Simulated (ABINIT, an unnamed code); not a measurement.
**LiBeH3 (Pm-3m): response to strain, field and displacements**

Aim: elastic and dielectric response of LiBeH3 (Pm-3m).

Method: DFT LDA, scalar-relativistic, plane waves, PseudoDojo norm-conserving pseudopotentials, in ABINIT 10.8.3.

The structure was built from a prototype and need not be the compound's stable phase.

**1. The structure**

Symmetry: Pm-3m, No. 221, cubic system. The conventional cell has a = 3.121 Å, b = 3.121 Å, c = 3.121 Å, α = 90.00°, β = 90.00°, γ = 90.00°. Nearest to Li lie 12 H at 2.21 Å. Nearest to Be lie 6 H at 1.56 Å. H has 2 Be at 1.56 Å nearest. Farther neighbours are not listed.

**2. Relaxation**

The harmonic expansion needs vanishing forces, and a free crystal bears no stress, so cell and atoms are brought to rest. Stress is more sensitive to the basis than forces are: the last 3 Ha under the cutoff are smoothed with ecutsm.

The starting cell comes from a relaxation made beforehand in the unnamed code (LDA, PseudoDojo NC).

Contents of relax.abi:

```
# relaxation
ionmov 2
optcell 2
dilatmx 1.08
ntime 40
tolmxf 1.0d-05
tolvrs 1.0d-14
prtwf 0
prtden 0
chksymtnons 0

# basis, mesh and filling
ecut 47.0
ecutsm 3.0
ngkpt 8 8 8
nshiftk 1
shiftk 0.0 0.0 0.0
istwfk *1
occopt 1
nband 5
nstep 100
diemac 9.0
prtebands 0
prtgsr 0
useylm 1

# cell and atoms
acell 3*1.0 Angstrom
rprim 
    3.121270277 0.0 0.0
    0.0 3.121270277 0.0
    0.0 0.0 3.121270277
ntypat 3
znucl 3 4 1
natom 5
typat 1 2 3 3 3
xred 
    0.0 0.0 0.0
    0.5 0.5 0.5
    0.5 0.5 0.0
    0.5 0.0 0.5
    0.0 0.5 0.5
pp_dirpath "./pseudo"
pseudos "Li.upf, Be.upf, H.upf"
```

Started as:

```
> OMP_NUM_THREADS=1 mpirun -n 4 abinit relax.abi > relax.log
```

Numbers of over 12 decimals in the logs are rounded to 6 here.

relax.abo, the main output file:

```text
[banners, grids, parts of the stress and lines that vanish by symmetry left out]
- input  file    -> relax.abi
- output file    -> relax.abo
- root for input  files -> relaxi
[...]
Symmetries : space group Pm -3 m (#221); Bravais cP (primitive cubic)
[...]
mpw =        4012          nfft =       64000          nkpt =          35
[...]
== DATASET  1 ==================================================================
[...]
cutoff_energies: {ecut:  47.0, pawecutdg:  -1.0, }
[...]
ETOT  1  -22.680397072304    -2.268E+01 1.632E-01 1.046E+02
 ETOT  2  -22.696532491983    -1.614E-02 6.169E-08 3.172E+00
 ETOT  3  -22.696690087142    -1.576E-04 7.580E-07 7.035E-02
 ETOT  4  -22.696694133582    -4.046E-06 5.667E-08 2.256E-04
 ETOT  5  -22.696694140561    -6.979E-09 1.006E-10 1.019E-06
[...]
At SCF step    9       vres2   =  3.52E-16 < tolvrs=  1.00E-14 =>converged.
[...]
sigma(1 1)=  1.97918562E-07  sigma(3 2)=  0.00000000E+00
  sigma(2 2)=  1.97918562E-07  sigma(3 1)=  0.00000000E+00
  sigma(3 3)=  1.97918562E-07  sigma(2 1)=  0.00000000E+00
[...]
convergence: {deltae:  1.833E-12, res2:  3.523E-16, residm:  8.079E-20, diffor: null, }
etotal    :  -2.26966941E+01
[...]
ETOT  1  -22.696694141008    -2.270E+01 2.482E-14 2.870E-06
[...]
At SCF step    6       vres2   =  6.57E-16 < tolvrs=  1.00E-14 =>converged.
[...]
sigma(1 1)=  1.56574817E-07  sigma(3 2)=  0.00000000E+00
  sigma(2 2)=  1.56574817E-07  sigma(3 1)=  0.00000000E+00
  sigma(3 3)=  1.56574817E-07  sigma(2 1)=  0.00000000E+00
[...]
convergence: {deltae:  3.126E-13, res2:  6.571E-16, residm:  2.114E-19, diffor: null, }
etotal    :  -2.26966941E+01
[...]
ETOT  1  -22.696694138972    -2.270E+01 3.006E-12 4.116E-05
[...]
ETOT  5  -22.696694142325    -8.242E-13 5.039E-17 2.965E-12
 ETOT  6  -22.696694142325     1.421E-13 3.022E-18 9.426E-15
 At SCF step    6       vres2   =  9.43E-15 < tolvrs=  1.00E-14 =>converged.
[...]
sigma(1 1)= -9.76928022E-12  sigma(3 2)=  0.00000000E+00
  sigma(2 2)= -9.76928022E-12  sigma(3 1)=  0.00000000E+00
  sigma(3 3)= -9.76927957E-12  sigma(2 1)=  0.00000000E+00
[...]
convergence: {deltae:  1.421E-13, res2:  9.426E-15, residm:  3.022E-18, diffor: null, }
etotal    :  -2.26966941E+01
[...]
At Broyd/MD step   3, gradients are converged :
[...]
sigma(1 1)= -9.76928022E-12  sigma(3 2)=  0.00000000E+00
  sigma(2 2)= -9.76928022E-12  sigma(3 1)=  0.00000000E+00
  sigma(3 3)= -9.76927957E-12  sigma(2 1)=  0.00000000E+00
[...]
- sigma(1 1)= -2.87422147E-07  sigma(3 2)=  0.00000000E+00
- sigma(2 2)= -2.87422147E-07  sigma(3 1)=  0.00000000E+00
- sigma(3 3)= -2.87422128E-07  sigma(2 1)=  0.00000000E+00
[...]
fcart     -0.0000000000E+00 -0.0000000000E+00 -0.0000000000E+00
           strten     -9.7692802199E-12 -9.7692802199E-12 -9.7692795693E-12
================================================================================

[key lines of the parts left out:]
pressure_GPa:   2.8742E-07
Total energy (etotal) [Ha]= -2.26966941423249E+01
```

Run time: 13 s. Hardware: 4 MPI ranks of Arm Neoverse V1, shared host.

Little changed from the start: no atom moved by 0.005 Å and no cell edge by 0.1 %.

Read from the output:

- volume per atom: 6.081 Å³
- pressure: 2.87e-7 GPa

**3. Self-consistent run for the response**

First-order wavefunctions inherit every error of the ground state, hence the very tight tolvrs. The mesh is shifted off Γ, since shifted meshes converge sums over the zone faster. ecutsm smooths the kinetic energy at the cutoff, which the strain response needs since the basis changes with the cell.

Contents of gs.abi:

```
# ground state
tolvrs 1.0d-16
prtden 1
prtwf 1

# basis, mesh and filling
ecut 47.0
ecutsm 3.0
ngkpt 8 8 8
nshiftk 1
shiftk 0.5 0.5 0.5
istwfk *1
occopt 1
nband 5
nstep 100
diemac 9.0
prtebands 0
prtgsr 0
useylm 1

# cell and atoms
acell 3*1.0 Angstrom
rprim 
    3.121181566 0.0 0.0
    0.0 3.121181566 0.0
    0.0 0.0 3.121181566
ntypat 3
znucl 3 4 1
natom 5
typat 1 2 3 3 3
xred 
    0.0 0.0 0.0
    0.5 0.5 0.5
    0.5 0.5 0.0
    0.5 0.0 0.5
    0.0 0.5 0.5
pp_dirpath "./pseudo"
pseudos "Li.upf, Be.upf, H.upf"
```

Started as:

```
> OMP_NUM_THREADS=1 mpirun -n 4 abinit gs.abi > gs.log
```

gs.abo, the main output file:

```text
[banners, grids, parts of the stress and lines that vanish by symmetry left out]
- input  file    -> gs.abi
- output file    -> gs.abo
- root for input  files -> gsi
[...]
Symmetries : space group Pm -3 m (#221); Bravais cP (primitive cubic)
[...]
mpw =        3172          nfft =       64000          nkpt =          20
[...]
== DATASET  1 ==================================================================
[...]
cutoff_energies: {ecut:  47.0, pawecutdg:  -1.0, }
[...]
ETOT  1  -22.675074590372    -2.268E+01 6.120E-02 1.045E+02
 ETOT  2  -22.696636814133    -2.156E-02 1.023E-07 3.244E+00
 ETOT  3  -22.696801986102    -1.652E-04 8.521E-07 7.337E-02
 ETOT  4  -22.696806343614    -4.358E-06 6.037E-08 2.698E-04
 ETOT  5  -22.696806352233    -8.619E-09 8.843E-11 1.189E-06
[...]
ETOT  9  -22.696806352272    -6.111E-13 5.127E-20 6.442E-16
 ETOT 10  -22.696806352271     7.319E-13 4.356E-22 9.984E-18
 At SCF step   10       vres2   =  9.98E-18 < tolvrs=  1.00E-16 =>converged.
[...]
sigma(1 1)=  1.74367123E-06  sigma(3 2)=  0.00000000E+00
  sigma(2 2)=  1.74367123E-06  sigma(3 1)=  0.00000000E+00
  sigma(3 3)=  1.74367123E-06  sigma(2 1)=  0.00000000E+00
[...]
convergence: {deltae:  7.319E-13, res2:  9.984E-18, residm:  4.356E-22, diffor: null, }
etotal    :  -2.26968064E+01
[...]
sigma(1 1)=  1.74367123E-06  sigma(3 2)=  0.00000000E+00
  sigma(2 2)=  1.74367123E-06  sigma(3 1)=  0.00000000E+00
  sigma(3 3)=  1.74367123E-06  sigma(2 1)=  0.00000000E+00
[...]
- sigma(1 1)=  5.13005788E-02  sigma(3 2)=  0.00000000E+00
- sigma(2 2)=  5.13005788E-02  sigma(3 1)=  0.00000000E+00
- sigma(3 3)=  5.13005788E-02  sigma(2 1)=  0.00000000E+00
[...]
fcart     -0.0000000000E+00 -0.0000000000E+00 -0.0000000000E+00
           strten      1.7436712338E-06  1.7436712338E-06  1.7436712338E-06
================================================================================

[key lines of the parts left out:]
pressure_GPa:  -5.1301E-02
```

It took 4.5 s on 4 MPI ranks.

This step gave:

| Quantity | Value |
| --- | --- |
| pressure | -0.05130 GPa |

The cell stands at -0.051 GPa, close enough for phonons.

**4. The gap at rest**

Empty bands on the ground state's density check that the gap assumed so far is there in this cell.

Contents of gap.abi:

```
# empty bands on the ground state's density
iscf -2
getden_filepath "gso_DEN"
tolwfr 1.0d-12
nbdbuf 2
prtwf 0

# basis, mesh and filling
ecut 47.0
ecutsm 3.0
ngkpt 8 8 8
nshiftk 1
shiftk 0.0 0.0 0.0
istwfk *1
occopt 1
nband 9
nstep 100
diemac 9.0
prtebands 0
prtgsr 0
useylm 1

# cell and atoms
acell 3*1.0 Angstrom
rprim 
    3.121181566 0.0 0.0
    0.0 3.121181566 0.0
    0.0 0.0 3.121181566
ntypat 3
znucl 3 4 1
natom 5
typat 1 2 3 3 3
xred 
    0.0 0.0 0.0
    0.5 0.5 0.5
    0.5 0.5 0.0
    0.5 0.0 0.5
    0.0 0.5 0.5
pp_dirpath "./pseudo"
pseudos "Li.upf, Be.upf, H.upf"
```

Started as:

```
> OMP_NUM_THREADS=1 mpirun -n 4 abinit gap.abi > gap.log
```

gap.abo, the main output file:

```text
[banners, grids, parts of the stress and lines that vanish by symmetry left out]
- input  file    -> gap.abi
- output file    -> gap.abo
- root for input  files -> gapi
[...]
Symmetries : space group Pm -3 m (#221); Bravais cP (primitive cubic)
[...]
mpw =        3184          nfft =       64000          nkpt =          35
[...]
== DATASET  1 ==================================================================
[...]
cutoff_energies: {ecut:  47.0, pawecutdg:  -1.0, }
[...]
-outvars: echo values of variables after computation
            acell      1.8897261259E+00  1.8897261259E+00  1.8897261259E+00 Bohr
================================================================================
```

Elapsed: 4.9 s, on 4 MPI ranks; 19 s of CPU time.

Numbers from this step:

```
gap on the k-mesh : 1.210 eV
```

In this cell the gap on the mesh is 1.2 eV, indirect (smallest direct 2.9 eV), so fixed occupations hold.

**5. Linear response at Γ**

The derivative of the wavefunctions by k comes first, since the response to a field is built on it; then the field and the displacements that symmetry doesn't supply are solved at q = 0. Strain perturbations add the elastic tensor; with an inversion centre the piezoelectric one vanishes.

It reads the wavefunctions written in step 3.

Contents of dfpt_gamma.abi:

```
ndtset 2

# common to the responses
getwfk_filepath "gso_WFK"
kptopt 2
nqpt 1
qpt 0.0 0.0 0.0
asr 0
chneut 0

# d/dk
rfelfd1 2
rfdir1 1 1 1
iscf1 -3
tolwfr1 1.0d-20

# displacements, field, strain
rfphon2 1
rfatpol2 1 5
rfdir2 1 1 1
rfelfd2 3
getddk2 1
rfstrs2 3
tolvrs2 1.0d-10
prtwf2 0

# basis, mesh and filling
ecut 47.0
ecutsm 3.0
ngkpt 8 8 8
nshiftk 1
shiftk 0.5 0.5 0.5
istwfk *1
occopt 1
nband 5
nstep 100
diemac 9.0
prtebands 0
prtgsr 0
useylm 1

# cell and atoms
acell 3*1.0 Angstrom
rprim 
    3.121181566 0.0 0.0
    0.0 3.121181566 0.0
    0.0 0.0 3.121181566
ntypat 3
znucl 3 4 1
natom 5
typat 1 2 3 3 3
xred 
    0.0 0.0 0.0
    0.5 0.5 0.5
    0.5 0.5 0.0
    0.5 0.0 0.5
    0.0 0.5 0.5
pp_dirpath "./pseudo"
pseudos "Li.upf, Be.upf, H.upf"
```

Started as:

```
> OMP_NUM_THREADS=1 mpirun -n 4 abinit dfpt_gamma.abi > dfpt_gamma.log
```

dfpt_gamma.abo, the main output file:

```text
[banners, grids, parts of the stress and lines that vanish by symmetry left out]
- input  file    -> dfpt_gamma.abi
- output file    -> dfpt_gamma.abo
- root for input  files -> dfpt_gammai
[...]
DATASET    1 : space group Pm -3 m (#221); Bravais cP (primitive cubic)
[...]
nfft =       64000          nkpt =         256
[...]
DATASET    2 : space group Pm -3 m (#221); Bravais cP (primitive cubic)
[...]
nfft =       64000          nkpt =         256
[...]
== DATASET  1 ==================================================================
[...]
cutoff_energies: {ecut:  47.0, pawecutdg:  -1.0, }
[...]
-  1.00000   1.00000  180309                  znucl, zion, pspdat
[...]
Perturbation : derivative vs k along direction   1
[...]
-ETOT  1  -12.148969491156     -1.215E+01 1.243E-01 0.000E+00
 ETOT  2  -12.153147458112     -4.178E-03 2.625E-05 0.000E+00
 ETOT  3  -12.153148291775     -8.337E-07 3.622E-08 0.000E+00
 ETOT  4  -12.153148292364     -5.882E-10 1.190E-11 0.000E+00
 ETOT  5  -12.153148292364     -5.773E-13 3.738E-14 0.000E+00
[...]
At SCF step    8   max residual=  9.93E-21 < tolwfr=  1.00E-20 =>converged.
[...]
Perturbation : derivative vs k along direction   2
[...]
-ETOT  1  -12.148928307910     -1.215E+01 1.243E-01 0.000E+00
[...]
At SCF step    8   max residual=  9.93E-21 < tolwfr=  1.00E-20 =>converged.
[...]
Perturbation : derivative vs k along direction   3
[...]
-ETOT  1  -12.148969474559     -1.215E+01 1.243E-01 0.000E+00
[...]
At SCF step    8   max residual=  9.93E-21 < tolwfr=  1.00E-20 =>converged.
[...]
1        1       1.1106796144    0.0000000000
     1        2       0.0000000000    0.0000000000
     1        3       0.0000000000    0.0000000000
     2        1       0.0000000000    0.0000000000
     2        2       1.1106796143    0.0000000000
     2        3       0.0000000000    0.0000000000
     3        1       0.0000000000    0.0000000000
     3        2       0.0000000000    0.0000000000
     3        3       1.1106796143    0.0000000000
[...]
== DATASET  2 ==================================================================
[...]
cutoff_energies: {ecut:  47.0, pawecutdg:  -1.0, }
[...]
Perturbation : displacement of atom   1   along direction   1
[...]
-ETOT  1  0.407591     -1.179E+03 1.531E+01 3.915E+02
[...]
At SCF step    8       vres2   =  1.85E-12 < tolvrs=  1.00E-10 =>converged.
[...]
Perturbation : displacement of atom   2   along direction   1
[...]
-ETOT  1   3.029429     -2.744E+03 6.120E+01 2.945E+03
[...]
At SCF step    8       vres2   =  3.83E-12 < tolvrs=  1.00E-10 =>converged.
[...]
Perturbation : displacement of atom   3   along direction   1
[...]
-ETOT  1  0.956708     -3.644E+01 8.848E-02 7.652E+02
[...]
At SCF step    8       vres2   =  4.41E-13 < tolvrs=  1.00E-10 =>converged.
[...]
Perturbation : displacement of atom   3   along direction   3
[...]
-ETOT  1   2.918311     -3.967E+01 3.146E-01 2.942E+03
[...]
At SCF step    8       vres2   =  2.24E-12 < tolvrs=  1.00E-10 =>converged.
[...]
Perturbation : homogeneous electric field along direction   1
[...]
-ETOT  1  -100.01652772956     -1.000E+02 1.426E+00 2.848E+03
[...]
-ETOT  1   1.164502     -3.073E+01 3.283E+00 1.763E+03
[...]
-ETOT  1   1.164634     -3.073E+01 3.283E+00 1.763E+03
[...]
-ETOT  1   1.164502     -3.073E+01 3.283E+00 1.763E+03
[...]
-ETOT  1  0.435855     -1.739E+01 1.655E+00 2.513E+01
[...]
-ETOT  1  0.435856     -1.739E+01 1.655E+00 2.513E+01
[...]
At SCF step    7       vres2   =  7.07E-13 < tolvrs=  1.00E-10 =>converged.
[...]
-ETOT  1  0.435855     -1.739E+01 1.655E+00 2.513E+01
[...]
ETOT  6  0.429410     -6.597E-12 1.242E-11 2.265E-10
 ETOT  7  0.429410     -7.105E-15 1.033E-13 7.088E-13
 At SCF step    7       vres2   =  7.09E-13 < tolvrs=  1.00E-10 =>converged.
[...]
Dielectric tensor, in cartesian coordinates,
[...]
1    7   1    7         6.4398399789        -0.0000000000
   1    7   2    7        -0.0000000000        -0.0000000000
   1    7   3    7        -0.0000000000        -0.0000000000
   2    7   1    7        -0.0000000000        -0.0000000000
   2    7   2    7         6.4398399789        -0.0000000000
   2    7   3    7        -0.0000000000        -0.0000000000
   3    7   1    7        -0.0000000000        -0.0000000000
   3    7   2    7        -0.0000000000        -0.0000000000
   3    7   3    7         6.4398399789        -0.0000000000
  Effective charges, in cartesian coordinates,
[...]
1    1   1    7         1.2379106181         0.0000000000
   2    1   1    7         0.0000000000         0.0000000000
   3    1   1    7         0.0000000000         0.0000000000
   1    2   1    7         2.1349629938         0.0000000000
   2    2   1    7         0.0000000000         0.0000000000
[...]
Effective charges, in cartesian coordinates,
[...]
Rigid-atom elastic tensor , in cartesian coordinates,
[...]
2    3   1    9        -0.0000000000         0.0000000000
   2    3   2    9        -0.0000000000         0.0000000000
   2    3   3    9        -0.0000000000         0.0000000000
   3    3   1    8        -0.0000000000         0.0000000000
   3    3   2    8        -0.0000000000         0.0000000000
   3    3   3    8        -0.0000000000         0.0000000000
[...]
Rigid-atom proper piezoelectric tensor, in cartesian coordinates,
[...]
3    7   2    9         0.0000000000         0.0000000000
   3    7   3    9         0.0000000000         0.0000000000
  Phonon wavevector (reduced coordinates) :  0.00000  0.00000  0.00000
 Phonon energies in Hartree :
[...]
Phonon frequencies in cm-1    :
-  3.271469E-01  3.271472E-01  3.271482E-01  1.189607E+02  1.189607E+02
-  1.189607E+02  5.865771E+02  5.865771E+02  5.865771E+02  8.115733E+02
-  8.115733E+02  8.115733E+02  1.447814E+03  1.447814E+03  1.447814E+03
  Phonon at Gamma, with non-analyticity in the
[...]
Phonon energies in Hartree :
[...]
Phonon frequencies in cm-1    :
-  3.271469E-01  3.271472E-01  1.015931E+00  1.189607E+02  1.189607E+02
[...]
Phonon at Gamma, with non-analyticity in the
[...]
Phonon energies in Hartree :
[...]
Phonon frequencies in cm-1    :
[...]
Phonon at Gamma, with non-analyticity in the
[...]
Phonon energies in Hartree :
[...]
Phonon frequencies in cm-1    :
[...]
-  2.350642E+02  5.865771E+02  5.865771E+02  8.115733E+02  8.115733E+02
-  8.115733E+02  9.714681E+02  1.447814E+03  1.447814E+03  1.674130E+03
[...]
fcart2     0.0000000000E+00  0.0000000000E+00  0.0000000000E+00
           strten2     0.0000000000E+00  0.0000000000E+00  0.0000000000E+00
================================================================================
```

The job ended after 2.4 min (4 MPI ranks).

Numbers from this step:

* miss of the charge sum rule: 0.03162 e
* largest acoustic frequency at the zone centre before the sum rule: 0.33 cm⁻¹
* highest optical zone-centre mode (no LO-TO term): 1448 cm⁻¹
* lowest optical zone-centre mode: 119.0 cm⁻¹
* mean high-frequency dielectric constant: 6.440
* largest Born charge in size (third of the trace): 2.135 e

Born charge (rows field, columns displacement), before the sum rule (e), principal values of the symmetric part by kind of site:

```tsv
atom	atoms with these values	low	middle	high	mean
Li1	1	1.24	1.24	1.24	1.24
Be2	1	2.13	2.13	2.13	2.13
H3	3	-1.91	-0.72	-0.72	-1.11
```

In full for Be2:

```
2.13 0.00 0.00
0.00 2.13 0.00
0.00 0.00 2.13
```

High-frequency dielectric tensor:

```
6.44 0.00 0.00
0.00 6.44 0.00
0.00 0.00 6.44
```

The acoustic modes at Γ come out as far as 0.3 cm⁻¹ from zero, where they should vanish, a small numerical error; the Born charges miss their sum rule by 0.032 e, which is fair.

[end of part 1 of 3]

[Host names and launcher messages were left out of these logs when they were recorded.]

[Logs are printed without paths, hosts, clocks, repeated set-up lines and the standing remarks that a program may print on its own settings, such as how far it seeks lower states.]

[Hosts, paths, dates, database ids (printed as entryN), source tags and the programs' standing remarks are cut or masked in the printed files.]
